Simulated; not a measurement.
Records of electronic-structure calculations.

**Cr2NO2 MXene monolayer in a perpendicular field**

The cell holds 5 atoms: 2 O, 2 Cr and 1 N. Cell: a = 2.923 Å, b = 2.923 Å, c = 22.270 Å, α = 90.0°, β = 90.0°, γ = 120.0°. Vacuum lies along c.

```
method                                     : plane-wave DFT, PBE-D3(BJ), built-in PAW (and 1 further level or step)
program                                    : unnamed code
settings of one run                        : cutoff 420 eV, 18×18×1 k-mesh, smearing width 0.05 eV, collinear spin, 1 layers, stack Cr2NO2 MXene monolayer, PAW set soft 2, starting moments -0.01 2.03 -0.02 2.03 -0.01 μB
cost                                       : 9 runs, 11 min in all on 2 threads of Arm Neoverse V1, shared host (the runs of this entry)
notes                                      : In doubt: warnings of the run leave room for a lower electronic state (in some of the runs), so energies may not be the lowest and differences between runs may mislead. The run is spin-polarised, with a total moment of 0.00 μB a cell (absolute 4.98). The program’s warnings: seeded moment not kept, stability check not made and xc potential rough in thin density. The program flags that a lower electronic or magnetic state may exist in some of these runs, so differences between them are in doubt. The MXene’s terminations sit over the metal atoms of its far layer; [rest of the remark cut]
gap without field                          : none
work function, upper face                  : 6.18 eV
equivalent conductor thickness, atoms held : 5.44 Å
```

The induced dipole equals that of a perfect conductor 5.44 Å thick, while the outer atoms lie 4.27 Å apart. There is no gap over 0.03 eV, with or without the field.

[Logs are printed without paths, hosts, clocks, repeated set-up lines and the standing remarks that a program may print on its own settings, such as how far it seeks lower states.]

[Hosts, paths, dates, database ids (printed as entryN), source tags and the programs' standing remarks are cut or masked in the printed files.]

[Maps of the electrostatic potential energy from the program leave out the sawtooth potential of an applied field or a dipole correction, so their vacuum need not be flat; planar profiles and work functions include it.]
